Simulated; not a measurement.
# k-point convergence of GW for MoSeS (2H monolayer (Janus))

Wanted: mesh convergence of the gap correction in MoSeS (2H monolayer (Janus)).

Program: an electronic-structure code. Level of theory: G0W0 on PBE, plane waves, PAW; PAW set soft_1. Results are calculated unless marked as measured.

This is a report of a sequence of runs, with most program output left out.

## (1) The structure

The cell holds 3 atoms: 1 Mo, 1 S and 1 Se. Cell: a = 3.252 Å, b = 3.252 Å, c = 29.700 Å, α = 90.0°, β = 90.0°, γ = 120.0°. Vacuum lies along c.

The structure was relaxed with PBE. The runs that relaxed it are not among those shown. The Coulomb interaction is cut off across the vacuum.

## (2) The 3×3×1 mesh

Now the one-shot GW correction: screening in the RPA, then the self-energy of the levels asked for. This step takes PAW set soft_1 files.

The input, input.yaml:

```yaml
crystal:
  lattice:
    - [3.2515925541, 0.0, 0.0]
    - [-1.625796277, 2.8159617546, 0.0]
    - [0.0, 0.0, 29.7]
  atoms:
    - { symbol: Mo, position: [0.3333333333, 0.6666666667, 0.5029576217] }
    - { symbol: S, position: [0.6666666667, 0.3333333333, 0.554386657] }
    - { symbol: Se, position: [0.6666666667, 0.3333333333, 0.445613343] }
  periodic: [true, true, false]
kpoints:
  mp_grid: { grid: [3, 3, 1] }
hamiltonian:
  xc: pbe
  pseudopotentials: { kind: paw, paw: { folder: soft_1 } }
scf:
  occupations: { method: fixed }
gw:
  n_empty_bands: 245
  ecut_chi: 54.0
  qp_bands: [v2, c2]
  qp_kpoints: band_edges
  screening: { model: contour_deformation }
```

Started as:

```sh
> dft run input.yaml --threads 4 --pin off --max-ram 17510MiB --backend cpu --events-out ev --progress --plain --runs-dir out
```

Run time: 18 s. Hardware: 4 threads of Arm Neoverse V1, shared host; peak memory 1.5 GiB; 69 s of CPU time.

This step gave:

| Property | Result |
| --- | --- |
| bands summed | 263 |
| plane waves in the screening matrix | 209 |
| q-points in the mesh | 9 |
| G0W0 gap on the mesh | 2.074 eV |
| k of the valence top | 0.3333, 0.3333, 0 |
| k of the conduction bottom | 0.3333, 0.3333, 0 |
| starting gap on the mesh | 1.531 eV |
| Z at the valence top | 0.6861 |
| Z at the conduction bottom | 0.6793 |
| least direct G0W0 gap on the computed points | 2.074 eV |

The gap on the mesh goes from 1.53 eV to 2.07 eV, a correction of +0.54 eV. Between the two edge states, bare exchange in place of the xc potential would open the gap by 5.84 eV, and correlation takes back 5.30 eV.

## (3) The 6×6×1 mesh

Only the mesh changes. It samples the long-range screening, which converges on its own terms.

Edit input.yaml of step 2 so:

```diff
@@ -11,3 +11,3 @@
 kpoints:
-  mp_grid: { grid: [3, 3, 1] }
+  mp_grid: { grid: [6, 6, 1] }
 hamiltonian:
```

It took 70 s on 4 threads; peak memory 2 GiB; 4.4 min of CPU time.

This step gave:

| Item | Value |
| --- | --- |
| bands summed | 263 |
| plane waves in the screening matrix | 209 |
| q-points in the mesh | 36 |
| G0W0 gap on the mesh | 2.250 eV |
| k of the valence top | 0.3333, 0.3333, 0 |
| k of the conduction bottom | 0.3333, 0.3333, 0 |
| starting gap on the mesh | 1.550 eV |
| Z at the valence top | 0.7128 |
| Z at the conduction bottom | 0.7086 |
| least direct G0W0 gap on the computed points | 2.250 eV |

Against the run with 3×3×1 mesh, 245 empty bands, screening to 54 eV, PAW set soft_1 files, the gap moves by +0.18 eV.

## (4) The 9×9×1 mesh

Edit input.yaml of step 3 so:

```diff
@@ -11,3 +11,3 @@
 kpoints:
-  mp_grid: { grid: [6, 6, 1] }
+  mp_grid: { grid: [9, 9, 1] }
 hamiltonian:
```

Wall time 3.8 min (4 threads); peak memory 1.9 GiB.

This step gave:

* bands summed: 263
* plane waves in the screening matrix: 209
* G0W0 gap on the mesh: 2.260 eV
* k of the valence top: 0.3333, 0.3333, 0
* k of the conduction bottom: 0.3333, 0.3333, 0
* starting gap on the mesh: 1.550 eV
* least direct G0W0 gap on the computed points: 2.260 eV

Against the run with 6×6×1 mesh, 245 empty bands, screening to 54 eV, PAW set soft_1 files, the gap moves by +0.010 eV.

## (5) The meshes together

Times are wall times on 4 threads of Arm Neoverse V1, shared host, good to a factor of about two.

```csv
mesh,points,irreducible,start (eV),G0W0 (eV),shift (eV),mean of 1 + 4πα/V (set by the cell height),time
3×3×1,9,3,1.531,2.074,+0.543,3.68,18 s
6×6×1,36,7,1.550,2.250,+0.700,3.26,70 s
9×9×1,81,12,1.550,2.260,+0.710,3.19,3.8 min
```

## (6) Results

| Item | Value |
| --- | --- |
| 3×3×1 | 2.074 eV (shift +0.543) |
| 6×6×1 | 2.250 eV (shift +0.700) |
| 9×9×1 | 2.260 eV (shift +0.710) |
| settings | PBE start, 245 empty bands, 54 eV |

**Reading.** The shift is +0.54 eV on 3×3×1 and +0.71 eV on 9×9×1; the last step moves it by +0.010 eV. The mean of 1 + 4πα/V (set by the cell height) ranges from 3.19 to 3.68 and ends at 3.19; the coarsest mesh overstates it. On 9×9×1 the states that bound the G0W0 gap lie 1.565 eV apart in the start, so part of the shift is a change of edge. From 9 to 81 points the time grows 12-fold. Bands and cutoff are modest here, so the values stand off the basis limit. The mesh in the plane is coarse for a sheet; gap and any exciton binding can still move on denser ones. The many-body steps are scalar-relativistic: spin-orbit coupling is not in them.

[Paths, hosts, dates, memory and timing lines, banners, echoed tables and standing remarks are left out of the program output.]

[Logs are printed without paths, hosts, clocks, repeated set-up lines and the standing remarks that a program may print on its own settings, such as how far it seeks lower states.]

[Runs of the session that timed out or met a known fault of the program may be left out.]

[Cells called generated may have been cut or substituted from an entry of the Crystallography Open Database or the Materials Project.]

[Hosts, paths, dates, database ids (printed as entryN), source tags and the programs' standing remarks are cut or masked in the printed files.]
